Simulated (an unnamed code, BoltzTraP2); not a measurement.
**Strain and the band edges of CsTlF2 (invented, alpha-NaFeO2 type)**

What does a small strain do to the gap and valleys of CsTlF2 (invented, alpha-NaFeO2 type)? The cell was relaxed beforehand at this level; its volume lies 3.7 % over that of the starting entry.

Method: DFT PBE, scalar-relativistic, plane waves, PAW, in the unnamed code.

## Step 1: The starting structure

It takes space group R-3m (No. 166, trigonal). The conventional cell has a = 4.173 Å, b = 4.173 Å, c = 20.440 Å, α = 90.00°, β = 90.00°, γ = 120.00°. Nearest to Cs lie 6 F at 3.02 Å. Tl has 6 F at 2.89 Å nearest. Nearest to F lie 3 Tl at 2.89 Å and 3 Cs at 3.02 Å. Farther neighbours and most contacts between anions are not listed.

## Step 2: Tighter thresholds

The runs that follow take small differences, which need a base closer to rest than an ordinary relaxation gives.

Input file input.yaml:

```yaml
crystal:
  lattice:
    - [2.0864213264, 1.2045959145, 6.8134048198]
    - [-2.0864213264, 1.2045959145, 6.8134048198]
    - [0.0, -2.4091918289, 6.8134048198]
  atoms:
    - { symbol: Cs, position: [1.0, 0.0, 0.0] }
    - { symbol: Tl, position: [0.5, 0.5, 0.5] }
    - { symbol: F, position: [0.2445799358, 0.2445799358, 0.2445799358] }
    - { symbol: F, position: [0.7554200642, 0.7554200642, 0.7554200642] }
kpoints:
  mp_grid: { grid: [6, 6, 6] }
hamiltonian:
  xc: pbe
scf:
  occupations: { method: fixed }
output:
  forces: true
  stress: true
  eigenvalues: true
relax:
  adjacent_minimum: "off"
  f_tol: 0.001
  max_steps: 60
  cell: { stress_tol: 0.01 }
```

Run with:

```
$ dft run input.yaml --threads 2 --pin off --max-ram 5120MiB --backend cpu --events-out ev --progress --plain --runs-dir out
```

Numbers of over 12 decimals in the logs are rounded to 6 here.

The log of the run:

```text
[...]
cell:  # Å, volume = 102.7838 Å³
    - [2.086461, 1.204619, 6.815742]
    - [-2.086461, 1.204619, 6.815742]
    - [0, -2.409238, 6.815742]
  atoms:
    - { symbol: Cs, position: [1.0, 0.0, 0.0] }
    - { symbol: Tl, position: [0.500000, 0.500000, 0.500000] }
    - { symbol: F, position: [0.244566, 0.244566, 0.244566] }
    - { symbol: F, position: [0.755434, 0.755434, 0.755434] }
[key lines of the parts left out:]
SCF converged after 6 iterations
Free energy (F): -18734.728189 eV
Fermi energy:    3.651158 eV
P = ⅓ Tr σ = -0.0025 GPa (-0.025 kbar)
```

The job ended after 5.9 s (2 threads of Arm Neoverse V2, shared host; peak memory 0.41 GiB).

Little changed from the start: no atom moved by 0.005 Å and no cell edge by 0.1 %.

Numbers from this step:

- free energy: -18734.7282 eV
- pressure: -0.002476 GPa
- energy per atom: -4683.6820 eV
- volume per atom: 25.70 Å³
- VBM k: 0, 0, -0.5
- CBM k: -0.5, -0.5, -0.5
- gap on the ground-state mesh: 3.628 eV
- direct gap on the ground-state mesh: 3.914 eV

## Step 3: Effective masses

Central differences along 13 directions give the curvature at each extremum. Two step lengths are used, which the caption names.

Input file input.yaml:

```yaml
crystal:
  lattice:
    - [2.0864613512, 1.2046190228, 6.8157422915]
    - [-2.0864613512, 1.2046190228, 6.8157422915]
    - [0.0, -2.4092380456, 6.8157422916]
  atoms:
    - { symbol: Cs, position: [1.0, 0.0, 0.0] }
    - { symbol: Tl, position: [0.5, 0.5, 0.5] }
    - { symbol: F, position: [0.2445657463, 0.2445657463, 0.2445657463] }
    - { symbol: F, position: [0.7554342537, 0.7554342537, 0.7554342537] }
kpoints:
  mp_grid: { grid: [6, 6, 6] }
hamiltonian:
  xc: pbe
scf:
  occupations: { method: gaussian, width: 0.01 }
  n_extra_bands: 10
output:
  eigenvalues: true
  eigenstates:
    kpoints:
      - [-0.5, -0.5, -0.5]
      - [-0.497343435, -0.502656565, -0.5]
      - [-0.498466231, -0.498466231, -0.503067537]
      - [-0.491321927, -0.491321927, -0.491321927]
      - [-0.497036987, -0.500793937, -0.502169076]
      - [-0.499206063, -0.502963013, -0.497830924]
      - [-0.491985201, -0.495742151, -0.493863676]
      - [-0.504257849, -0.508014799, -0.506136324]
      [... 204 more points cut here ...]
checkpoint:
  read: start.run
  write: ck
  compress: false
  write_wavefunctions: false
  write_every: 100000
```

The log of the run:

```text
Warning: checkpoint.read: basis.xc_grid differs: saved 2, current 1 (points along each axis for each point of the dense box; where the key is left out runs that use forces, runs that use the stress, dielectric runs by a finite field, finite-displacement phonons, runs of phonons.displacement_patterns under a GGA or a meta-GGA, phonons by method: dfpt, dielectric runs by the response, runs on support functions, runs on [...]
[...]
--- Band table (eV; the first three rows and the last of 32) ---
  k-point 0: bands = [... 14 lower, 2.3546, 2.3546, 2.3971, 2.8595, 8.4564, 9.5182, 11.7618, 11.7618, ... 6 higher]
  k-point 1: bands = [... 14 lower, 2.2240, 2.4344, 2.4718, 3.1815, 8.4408, 10.0410, 10.1409, 11.4557, ... 6 higher]
  k-point 2: bands = [... 14 lower, 2.1659, 2.4583, 2.5157, 3.4295, 8.2748, 8.5922, 10.5313, 11.1187, ... 6 higher]
  k-point 31: bands = [... 14 lower, 2.1928, 2.4525, 2.4525, 3.2979, 7.2792, 9.7857, 11.2277, 11.2277, ... 6 higher]
[key lines of the parts left out:]
SCF converged after 3 iterations
Free energy (F): -18734.728317 eV
Fermi energy:    5.465198 eV
```

It took 11 s on 2 threads; peak memory 0.53 GiB; 21 s of CPU time.

Numbers from this step:

- free energy: -18734.7283 eV
- energy per atom: -4683.6821 eV
- gap: 3.611 eV
- least direct gap at the extrema: 3.914 eV

Principal masses from central differences at 0.008 and 0.03 1/Å; none where several bands meet, where no mass tensor could be fitted or where the gap at the point is too small for a parabola. Band extrema:

```csv
band,point,k1,k2,k3,valleys in the zone,degeneracy,E - E_VBM (eV),direct gap there (eV),m1 (m_e),m2 (m_e),m3 (m_e),DOS mass of one valley (m_e),conductivity mass (m_e),non-parabolicity (1/eV)
conduction,T,-0.5,-0.5,-0.5,1,1,3.611,3.981,0.357,0.526,0.526,0.462,0.454,-
conduction,L,0,0,-0.5,3,1,3.897,3.914,0.347,0.722,0.889,0.606,0.556,-
valence,"(-0.79,-0.5,-0.21)",0.2139,-0.5,-0.2139,6,1,0,4.814,1.5,1.97,4.4,2.35,2.14,-
valence,L,0,0,-0.5,3,1,-0.0167,3.914,0.862,2.95,3.42,2.06,1.68,-
```

The refined gap is 3.611 eV, 17 meV under the value on the ground-state mesh, which misses an extremum. Spin–orbit coupling is left out, and with these heavy atoms it can move the edges and change the masses.

## Step 4: Strained cell: uniform, +0.5 %

Uniform scaling of the cell gives the volume potentials and the stiffness against it.

The cell differs from the one that the last finished run ended in (a 7.229 → 7.265 Å, b 7.229 → 7.265 Å, c 7.229 → 7.265 Å).

Input file input.yaml:

```yaml
crystal:
  lattice:
    - [2.096893658, 1.2106421179, 6.849821003]
    - [-2.096893658, 1.2106421179, 6.849821003]
    - [0.0, -2.4212842358, 6.849821003]
  atoms:
    - { symbol: Cs, position: [1.0, 0.0, 0.0] }
    - { symbol: Tl, position: [0.5, 0.5, 0.5] }
    - { symbol: F, position: [0.2445657463, 0.2445657463, 0.2445657463] }
    - { symbol: F, position: [0.7554342537, 0.7554342537, 0.7554342537] }
kpoints:
  mp_grid: { grid: [6, 6, 6] }
hamiltonian:
  xc: pbe
scf:
  occupations: { method: gaussian, width: 0.01 }
  n_extra_bands: 7
output:
  forces: true
  stress: true
  eigenvalues: true
  eigenstates:
    kpoints:
      - [0.5, 0.5, 0.5]
      - [0.0, 0.0, 0.5]
      - [0.0, 0.5, 0.0]
      - [0.5, 0.0, 0.0]
      - [-0.21387337, 0.5, 0.21387337]
      - [-0.21387337, 0.21387337, 0.5]
      - [0.5, -0.21387337, 0.21387337]
  write_potential: true
  volumetric_format: npy
relax:
  adjacent_minimum: "off"
  f_tol: 0.002
  max_steps: 30
```

The log of the run:

```text
[...]
--- Relaxed structure (3 steps of the walk, 2 accepted, 0 SCFs on fresh bases) ---
  F+E_penalty+E_count = -18734.72618301 eV   max|allowed force component| = 2.092e-6 eV/Å
  atoms:
    - { symbol: Cs, position: [1.0, -5.551115123125783e-17, 5.551115123125783e-17] }
    - { symbol: Tl, position: [0.500000, 0.500000, 0.500000] }
    - { symbol: F, position: [0.244618, 0.244618, 0.244618] }
    - { symbol: F, position: [0.755382, 0.755382, 0.755382] }
[key lines of the parts left out:]
SCF converged after 5 iterations
Free energy (F): -18734.726183 eV
Fermi energy:    5.300996 eV
P = ⅓ Tr σ = -0.3650 GPa (-3.650 kbar)
```

Elapsed: 7.3 s, on 2 threads; peak memory 0.42 GiB; 14 s of CPU time.

Hardly anything moved in the relaxation; the energy changed by under 0.2 meV an atom.

From the run's Fermi level; bands 1 to 18 are filled. Levels at the listed points:

```csv
k1,k2,k3,band 16 (eV),band 17 (eV),band 18 (eV),band 19 (eV),band 20 (eV),band 21 (eV)
0.5,0.5,0.5,-2.96,-2.96,-2.155,1.818,4.335,5.739
0,0,0.5,-2.871,-2.792,-1.818,2.11,3.087,5.186
0,0.5,0,-2.871,-2.792,-1.818,2.11,3.087,5.186
0.5,0,0,-2.871,-2.792,-1.818,2.11,3.087,5.186
-0.2139,0.5,0.2139,-2.863,-2.839,-1.802,3.007,3.687,3.871
-0.2139,0.2139,0.5,-2.863,-2.839,-1.802,3.007,3.687,3.871
0.5,-0.2139,0.2139,-2.863,-2.839,-1.802,3.007,3.687,3.871
```

The pressure is -0.36 GPa.

## Step 5: Strained cell: uniform, -0.5 %

The same strain reversed: the difference of the two runs gives the linear term.

The cell differs from the one that the last finished run ended in (a 7.265 → 7.193 Å, b 7.265 → 7.193 Å, c 7.265 → 7.193 Å).

Edit input.yaml of step 4 so:

```diff
@@ -2,5 +2,5 @@
   lattice:
-    - [2.096893658, 1.2106421179, 6.849821003]
-    - [-2.096893658, 1.2106421179, 6.849821003]
-    - [0.0, -2.4212842358, 6.849821003]
+    - [2.0760290445, 1.1985959277, 6.7816635801]
+    - [-2.0760290445, 1.1985959277, 6.7816635801]
+    - [0.0, -2.3971918553, 6.7816635801]
   atoms:
```

The log of the run:

```text
[...]
Crystal: 4 atoms, lattice volume = 101.250 Å³
Basis set: ecut = 420 eV, 1943 PW (Γ), FFT grids on a1−a2, a2, −a2+a3, exchange–correlation on 60×100×60 points (8 copies of the dense FFT grid, shifted against one another)
Bands: 25, of which v1, the nominal top of the filled ones, is band 18 counted from 1 (17 counted from 0)
Symmetry: 12 space group operations
[...]
--- Relaxed structure (2 steps of the walk, 2 accepted, 0 SCFs on fresh bases) ---
  F+E_penalty+E_count = -18734.72621849 eV   max|allowed force component| = 1.639e-3 eV/Å
  atoms:
    - { symbol: Cs, position: [1.0, 0.0, 5.551115123125783e-17] }
    - { symbol: Tl, position: [0.5, 0.5, 0.500000] }
    - { symbol: F, position: [0.2445657463, 0.2445657463, 0.244566] }
    - { symbol: F, position: [0.755434, 0.755434, 0.755434] }
[key lines of the parts left out:]
SCF converged after 2 iterations
Free energy (F): -18734.726218 eV
Fermi energy:    5.632062 eV
P = ⅓ Tr σ = 0.3903 GPa (3.903 kbar)
```

It took 4.5 s on 2 threads; peak memory 0.41 GiB.

No atom moved by 0.005 Å in the relaxation.

From the run's Fermi level; bands 1 to 18 are filled. Levels at the listed points:

```csv
k1,k2,k3,band 16 (eV),band 17 (eV),band 18 (eV),band 19 (eV),band 20 (eV),band 21 (eV)
0.5,0.5,0.5,-3.066,-3.066,-2.179,1.811,4.31,5.785
0,0,0.5,-2.965,-2.878,-1.811,2.087,3.064,5.202
0,0.5,0,-2.965,-2.878,-1.811,2.087,3.064,5.202
0.5,0,0,-2.965,-2.878,-1.811,2.087,3.064,5.202
-0.2139,0.5,0.2139,-2.954,-2.927,-1.793,3.024,3.713,3.901
-0.2139,0.2139,0.5,-2.954,-2.927,-1.793,3.024,3.713,3.901
0.5,-0.2139,0.2139,-2.954,-2.927,-1.793,3.024,3.713,3.901
```

The pressure is 0.39 GPa.

## Step 6: Strained cell: along x, +0.5 %

A stretch along x gives the potentials and stresses for that axis.

The cell differs from the one that the last finished run ended in (a 7.193 → 7.232 Å, b 7.193 → 7.232 Å, c 7.193 → 7.229 Å).

Edit input.yaml of step 5 so:

```diff
@@ -2,5 +2,5 @@
   lattice:
-    - [2.0760290445, 1.1985959277, 6.7816635801]
-    - [-2.0760290445, 1.1985959277, 6.7816635801]
-    - [0.0, -2.3971918553, 6.7816635801]
+    - [2.096893658, 1.2046190228, 6.8157422915]
+    - [-2.096893658, 1.2046190228, 6.8157422915]
+    - [0.0, -2.4092380456, 6.8157422916]
   atoms:
```

The log of the run:

```text
[...]
Crystal: 4 atoms, lattice volume = 103.298 Å³
Basis set: ecut = 420 eV, 1973 PW (Γ), FFT grids on a1−a2, a2, −a2+a3, exchange–correlation on 60×100×60 points (8 copies of the dense FFT grid, shifted against one another)
Bands: 25, of which v1, the nominal top of the filled ones, is band 18 counted from 1 (17 counted from 0)
Symmetry: 4 space group operations
[...]
--- Relaxed structure (2 steps of the walk, 2 accepted, 0 SCFs on fresh bases) ---
  F+E_penalty+E_count = -18734.72773211 eV   max|allowed force component| = 3.767e-4 eV/Å
  atoms:
    - { symbol: Cs, position: [1.0, 0.0, 0.0] }
    - { symbol: Tl, position: [0.5, 0.5, 0.5] }
    - { symbol: F, position: [0.244871, 0.244871, 0.243987] }
    - { symbol: F, position: [0.755129, 0.755129, 0.756013] }
[key lines of the parts left out:]
SCF converged after 5 iterations
Free energy (F): -18734.727732 eV
Fermi energy:    5.408717 eV
P = ⅓ Tr σ = -0.1260 GPa (-1.260 kbar)
```

Elapsed: 10 s, on 2 threads; peak memory 0.47 GiB; 20 s of CPU time.

Hardly anything moved in the relaxation; the energy changed by under 0.2 meV an atom.

From the run's Fermi level; bands 1 to 18 are filled. Levels at the listed points:

```csv
k1,k2,k3,band 16 (eV),band 17 (eV),band 18 (eV),band 19 (eV),band 20 (eV),band 21 (eV)
0.5,0.5,0.5,-2.996,-2.993,-2.163,1.814,4.336,5.72
0,0,0.5,-2.902,-2.82,-1.814,2.103,3.081,5.214
0,0.5,0,-2.901,-2.819,-1.816,2.108,3.072,5.194
0.5,0,0,-2.901,-2.819,-1.816,2.108,3.072,5.194
-0.2139,0.5,0.2139,-2.891,-2.868,-1.798,3.016,3.698,3.877
-0.2139,0.2139,0.5,-2.892,-2.866,-1.8,3.025,3.694,3.866
0.5,-0.2139,0.2139,-2.891,-2.868,-1.798,3.016,3.698,3.877
```

## Step 7: Strained cell: along x, -0.5 %

The same strain reversed: the difference of the two runs gives the linear term.

The cell differs from the one that the last finished run ended in (γ 33.7 → 33.4°; other edges change by under 0.2 %).

Edit input.yaml of step 6 so:

```diff
@@ -2,4 +2,4 @@
   lattice:
-    - [2.096893658, 1.2046190228, 6.8157422915]
-    - [-2.096893658, 1.2046190228, 6.8157422915]
+    - [2.0760290445, 1.2046190228, 6.8157422915]
+    - [-2.0760290445, 1.2046190228, 6.8157422915]
     - [0.0, -2.4092380456, 6.8157422916]
```

The log of the run:

```text
[...]
Crystal: 4 atoms, lattice volume = 102.270 Å³
Basis set: ecut = 420 eV, 1957 PW (Γ), FFT grids on a1−a2, a2, −a2+a3, exchange–correlation on 60×100×60 points (8 copies of the dense FFT grid, shifted against one another)
Bands: 25, of which v1, the nominal top of the filled ones, is band 18 counted from 1 (17 counted from 0)
Symmetry: 4 space group operations
[...]
--- Relaxed structure (3 steps of the walk, 3 accepted, 0 SCFs on fresh bases) ---
  F+E_penalty+E_count = -18734.72785524 eV   max|allowed force component| = 5.338e-5 eV/Å
  atoms:
    - { symbol: Cs, position: [1.0, 5.551115123125783e-17, 0.0] }
    - { symbol: Tl, position: [0.500000, 0.500000, 0.500000] }
    - { symbol: F, position: [0.244267, 0.244267, 0.245237] }
    - { symbol: F, position: [0.755733, 0.755733, 0.754763] }
[key lines of the parts left out:]
SCF converged after 4 iterations
Free energy (F): -18734.727855 eV
Fermi energy:    5.522533 eV
P = ⅓ Tr σ = 0.1251 GPa (1.251 kbar)
```

Run time: 13 s. Hardware: 2 threads; peak memory 0.46 GiB.

Hardly anything moved in the relaxation; the energy changed by under 0.2 meV an atom.

From the run's Fermi level; bands 1 to 18 are filled. Levels at the listed points:

```csv
k1,k2,k3,band 16 (eV),band 17 (eV),band 18 (eV),band 19 (eV),band 20 (eV),band 21 (eV)
0.5,0.5,0.5,-3.033,-3.03,-2.172,1.814,4.307,5.757
0,0,0.5,-2.935,-2.852,-1.816,2.093,3.069,5.171
0,0.5,0,-2.937,-2.853,-1.814,2.089,3.079,5.191
0.5,0,0,-2.937,-2.853,-1.814,2.089,3.079,5.191
-0.2139,0.5,0.2139,-2.927,-2.899,-1.798,3.014,3.701,3.896
-0.2139,0.2139,0.5,-2.926,-2.901,-1.797,3.006,3.704,3.908
0.5,-0.2139,0.2139,-2.927,-2.899,-1.798,3.014,3.701,3.896
```

## Step 8: Strained cell: along z, +0.5 %

A stretch along z gives the potentials and stresses for that axis.

The cell differs from the one that the last finished run ended in (a 7.226 → 7.261 Å, b 7.226 → 7.261 Å, c 7.229 → 7.261 Å).

Edit input.yaml of step 7 so:

```diff
@@ -2,5 +2,5 @@
   lattice:
-    - [2.0760290445, 1.2046190228, 6.8157422915]
-    - [-2.0760290445, 1.2046190228, 6.8157422915]
-    - [0.0, -2.4092380456, 6.8157422916]
+    - [2.0864613512, 1.2046190228, 6.849821003]
+    - [-2.0864613512, 1.2046190228, 6.849821003]
+    - [0.0, -2.4092380456, 6.849821003]
   atoms:
```

The log of the run:

```text
[...]
Crystal: 4 atoms, lattice volume = 103.298 Å³
Basis set: ecut = 420 eV, 1973 PW (Γ), FFT grids on a1−a2, a2, −a2+a3, exchange–correlation on 60×100×60 points (8 copies of the dense FFT grid, shifted against one another)
Bands: 25, of which v1, the nominal top of the filled ones, is band 18 counted from 1 (17 counted from 0)
Symmetry: 12 space group operations
[...]
--- Relaxed structure (3 steps of the walk, 2 accepted, 0 SCFs on fresh bases) ---
  F+E_penalty+E_count = -18734.72777843 eV   max|allowed force component| = 1.196e-5 eV/Å
  atoms:
    - { symbol: Cs, position: [1.0, -5.551115123125783e-17, 5.551115123125783e-17] }
    - { symbol: Tl, position: [0.5, 0.5, 0.5] }
    - { symbol: F, position: [0.244636, 0.244636, 0.244636] }
    - { symbol: F, position: [0.755364, 0.755364, 0.755364] }
[key lines of the parts left out:]
SCF converged after 5 iterations
Free energy (F): -18734.727778 eV
Fermi energy:    5.413264 eV
P = ⅓ Tr σ = -0.1272 GPa (-1.272 kbar)
```

Wall time 6.7 s (2 threads); peak memory 0.42 GiB.

(Part 1 of 2 ends here.)

[Launcher and loader lines and one remark on files are left out of these logs.]

[Logs are printed without paths, hosts, clocks, repeated set-up lines and the standing remarks that a program may print on its own settings, such as how far it seeks lower states.]

[Hosts, paths, dates, database ids (printed as entryN), source tags and the programs' standing remarks are cut or masked in the printed files.]
